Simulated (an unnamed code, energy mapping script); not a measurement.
# From total energies to J, by hand: GdP in the rock-salt structure

A handful of total energies of GdP in the rock-salt structure fix a spin model. One order is withheld as a test.

Calculated with the unnamed code; r²SCAN with U = 3.9 eV on Gd f, ortho-atomic projectors, isotropic strain to volume × 1; plane waves, U on orthogonalised atomic orbitals unless named otherwise, collinear spin, no spin–orbit coupling.

### 1. The structure

It takes space group Fm-3m (No. 225, cubic). The conventional cell has a = 5.743 Å, b = 5.743 Å, c = 5.743 Å, α = 90.00°, β = 90.00°, γ = 90.00°. Nearest to Gd lie 6 P at 2.87 Å. Nearest to P lie 6 Gd at 2.87 Å. rocksalt prototype, lattice guessed from radii. Farther neighbours are not listed.

This cell was built for the study (rocksalt prototype, lattice guessed from radii), not taken from an experiment; the compound need not form in this structure.

The parent cell was relaxed beforehand in the unnamed code under PBE with U = 6.9 eV on Gd f, ortho-atomic projectors, from parallel moments.

### 2. Two of the runs

The parallel order and one order with opposed moments, in one cell and on one mesh:

Contents of input.yaml:

```yaml
crystal:
  lattice:
    - [0.0, -2.871318687, -2.871318687]
    - [-2.871318687, 0.0, -2.871318687]
    - [2.871318687, 2.871318687, -5.742637374]
  atoms:
    - { symbol: Gd, position: [0.5, 0.5, 0.5], spin: 7.0 }
    - { symbol: Gd, position: [0.0, 0.0, 0.0], spin: 7.0 }
    - { symbol: P, position: [0.75, 0.75, 0.75] }
    - { symbol: P, position: [0.25, 0.25, 0.25] }
magnetization:
  spin_polarized: true
kpoints:
  mp_grid: { grid: [11, 11, 11] }
hamiltonian:
  xc: r2scan
  hubbard:
    sites:
      - { species: Gd, l: f, u_eff: 3.9 }
      - { site: 0, l: f, u_eff: 3.9, starting_ns: [{ spin: up, occupation_matrix: gd1_major }, { spin: down, occupation_matrix: gd1_minor }] }
      - { site: 1, l: f, u_eff: 3.9, starting_ns: [{ spin: up, occupation_matrix: gd1_major }, { spin: down, occupation_matrix: gd1_minor }] }
    projectors: ortho-atomic
    occupation_matrices:
      gd1_major:
        matrix:
          - [0.998, 0.0, 0.0, 0.0, 0.0, 0.0, 0.0]
          - [0.0, 0.998, 0.0, 0.0, 0.0, 0.0, 0.0]
          - [0.0, 0.0, 0.998, 0.0, 0.0, 0.0, 0.0]
          - [0.0, 0.0, 0.0, 0.999, 0.0, 0.0, 0.0]
          - [0.0, 0.0, 0.0, 0.0, 0.999, 0.0, 0.0]
          - [0.0, 0.0, 0.0, 0.0, 0.0, 0.998, 0.0]
          - [0.0, 0.0, 0.0, 0.0, 0.0, 0.0, 0.998]
      gd1_minor:
        matrix:
          - [0.009, 0.0, 0.0, 0.0, 0.0, 0.0, 0.0]
          - [0.0, 0.005, 0.0, 0.0, 0.0, -0.003, 0.0]
          - [0.0, 0.0, 0.005, 0.0, 0.0, 0.0, 0.003]
          - [0.0, 0.0, 0.0, 0.003, 0.0, 0.0, 0.0]
          - [0.0, 0.0, 0.0, 0.0, 0.001, 0.0, 0.0]
          - [0.0, -0.003, 0.0, 0.0, 0.0, 0.007, 0.0]
          - [0.0, 0.0, 0.003, 0.0, 0.0, 0.0, 0.007]
scf:
  occupations: { method: fermi_dirac, width: 0.12 }
output:
  eigenvalues: true
  write_density: true
  write_potential: true
  elf: true
  volumetric_format: npy
```

On the command line:

```bash
$ dft run input.yaml --threads 4 --pin off --max-ram 8192MiB --backend cpu --events-out ev --progress --plain --runs-dir out
```

Numbers of over 12 decimals in the logs are rounded to 6 here.

Log:

```text
[...]
k-point 0 ↑: bands = [... 19 lower, 4.0479, 4.0479, 4.0479, 4.0502, 4.1665, 6.5848, 8.6981, 8.6981, ... 9 higher]
  k-point 1 ↑: bands = [... 19 lower, 4.0469, 4.0469, 4.0480, 4.0501, 4.1495, 6.6724, 8.7285, 8.7285, ... 9 higher]
  k-point 2 ↑: bands = [... 19 lower, 4.0439, 4.0439, 4.0481, 4.0500, 4.1085, 6.9196, 8.8193, 8.8193, ... 9 higher]
  k-point 365 ↓: bands = [... 19 lower, 14.8317, 14.9225, 14.9372, 14.9610, 14.9673, 14.9871, 14.9907, 15.0813, ... 9 higher]
Occupation matrices written to <dir>
[key lines of the parts left out:]
SCF converged after 16 iterations
Magnetization: 14.0078 μB (30.0039 up, 15.9961 down)
Free energy (F): -20217.725967 eV
Fermi energy:    11.000540 eV
```

Run time: 2.5 min. Hardware: 4 threads of Arm Neoverse V1, shared host; peak memory 2.7 GiB; 9.5 min of CPU time.

input.yaml: that of step 2 with these lines changed.

```diff
@@ -7,3 +7,3 @@
     - { symbol: Gd, position: [0.5, 0.5, 0.5], spin: 7.0 }
-    - { symbol: Gd, position: [0.0, 0.0, 0.0], spin: 7.0 }
+    - { symbol: Gd, position: [0.0, 0.0, 0.0], spin: -7.0 }
     - { symbol: P, position: [0.75, 0.75, 0.75] }
@@ -20,3 +20,3 @@
       - { site: 0, l: f, u_eff: 3.9, starting_ns: [{ spin: up, occupation_matrix: gd1_major }, { spin: down, occupation_matrix: gd1_minor }] }
-      - { site: 1, l: f, u_eff: 3.9, starting_ns: [{ spin: up, occupation_matrix: gd1_major }, { spin: down, occupation_matrix: gd1_minor }] }
+      - { site: 1, l: f, u_eff: 3.9, starting_ns: [{ spin: up, occupation_matrix: gd1_minor }, { spin: down, occupation_matrix: gd1_major }] }
     projectors: ortho-atomic
```

Log:

```text
[...]
Crystal: 4 atoms, lattice volume = 94.690 Å³
Basis set: ecut = 500 eV, 2437 PW (Γ), exchange–correlation on 120×120×216 points (64 copies of the dense FFT grid, shifted against one another)
Bands: 36, of which v1, the nominal top of the filled ones, is band 23 counted from 1 (22 counted from 0)
Symmetry: 4 space group operations
k-points: 366 of 1331
[...]
k-point 1 ↑: bands = [... 19 lower, 8.8023, 11.0759, 11.1473, 11.1473, 12.7105, 12.7105, 12.7514, 13.5970, ... 9 higher]
  k-point 2 ↑: bands = [... 19 lower, 8.8850, 10.6279, 10.8471, 10.8471, 12.8256, 12.8256, 12.8832, 13.9464, ... 9 higher]
  k-point 365 ↓: bands = [... 19 lower, 8.8921, 8.9893, 9.2237, 9.4419, 12.6154, 13.4731, 14.8230, 14.8496, ... 9 higher]
Occupation matrices written to <dir>
[key lines of the parts left out:]
SCF converged after 16 iterations
Magnetization: 0.0000 μB (23.0000 up, 23.0000 down)
Free energy (F): -20217.741695 eV
Fermi energy:    11.004102 eV
```

Wall time 76 s (4 threads); peak memory 2.6 GiB.

At zero occupation width the energies are -20217.71762 and -20217.73285 eV for 2 Gd atoms, so ΔE = 1000 × (-20217.73285 − (-20217.71762)) / 2 = -7.62 meV a magnetic atom.

### 3. The orders used, and who is opposed

Each order is measured in this way from the parallel run of its own cell. n counts, for a mean magnetic atom, the neighbours of each shell whose moment is opposed.

| order | ΔE (meV) | n at 4.06 Å (of 12) | n at 5.74 Å (of 6) |
| --- | --- | --- | --- |
| compensated +− in cell A | -7.62 | 6 | 6 |
| compensated +− in cell B | 0.32 | 8 | 0 |
| uncompensated ++− in cell C | ? | 6.67 | 2.67 |

Wanted: the couplings, and ΔE of the order “uncompensated ++− in cell C”.

### 4. The equations

With E = −Σ J e·e over ordered pairs of unit vectors, an atom's energy is −Σ J (z − 2n), since each opposed neighbour turns +1 into −1. Against the parallel order, ΔE = 2 Σ n J:

- 12 J₁ + 12 J₂ = -7.62
- 16 J₁ = 0.32

Cramer's rule: the determinant of the left side is D = -192; with the column of each J replaced by the energies it is D₁ = -3.840 and D₂ = 125.8. So J₁ = 0.02 meV and J₂ = -0.655 meV.

### 5. The order left out

ΔE = 13.34 × (0.02) + 5.34 × (-0.655) = -3.23 meV.

### 6. Mean-field temperature

In the lowest order (compensated +− in cell A) a spin feels the field h = 2 J₀ m with J₀ = Σ J (z − 2n) = (0.02) × (0) + (-0.655) × (-6) = 3.93 meV. For classical unit spins m ≈ h/3k_BT near the transition, so k_BT = 2 J₀/3 and T = 2 × 3.93 / (3 × 0.08617) = 30.4 K.

### 7. Results

| Item | Value |
| --- | --- |
| J₁, Gd–Gd at 4.06 Å | 0.02 meV |
| J₂, Gd–Gd at 5.74 Å | -0.655 meV |
| ΔE predicted for the withheld order | -3.23 meV |
| ΔE of the withheld run | -2.72 meV |
| mean-field temperature by hand | 30.4 K |

**Reading.** The hand solution predicts -3.23 meV and the withheld run gave -2.72 meV, a miss of 0.51 meV on a scale of 7.62 meV. Farther shells, terms beyond the Heisenberg form or the mesh can cause that. A least-squares fit to all 4 orders gives 0.0560, -0.656 and -0.0113 meV, with a third shell at 7.03 Å that the hand model leaves out. The least-squares couplings give 30.5 K in mean field and 21.3 K by Monte Carlo, which keeps the fluctuations. Every order is gapless on its mesh at this level, so a short model of fixed moments is a rougher picture than for an insulator. This set was picked because its moments stay put and its equations are well conditioned; many sets are less well behaved. Shells left out of the hand model add to these values wherever the orders used reverse them, so each J is partly a sum. A fit with one more shell, at 8.12 Å, gives 0.038, -0.65, -0.0090 and 0.031 meV and 33.2 K in mean field. The cell was built from a prototype and relaxed; a distortion that needs a larger cell, or another structure that the compound may prefer, is not captured.

[Logs and program files are shortened in this print: banners, set-up blocks, solver, clock and traceback lines can be left out without a mark of their own.]

[Logs are printed without paths, hosts, clocks, repeated set-up lines and the standing remarks that a program may print on its own settings, such as how far it seeks lower states.]

[Hosts, paths, dates, database ids (printed as entryN), source tags and the programs' standing remarks are cut or masked in the printed files.]

[Where a cell is said to come from a database of computed structures, the database is the Materials Project.]
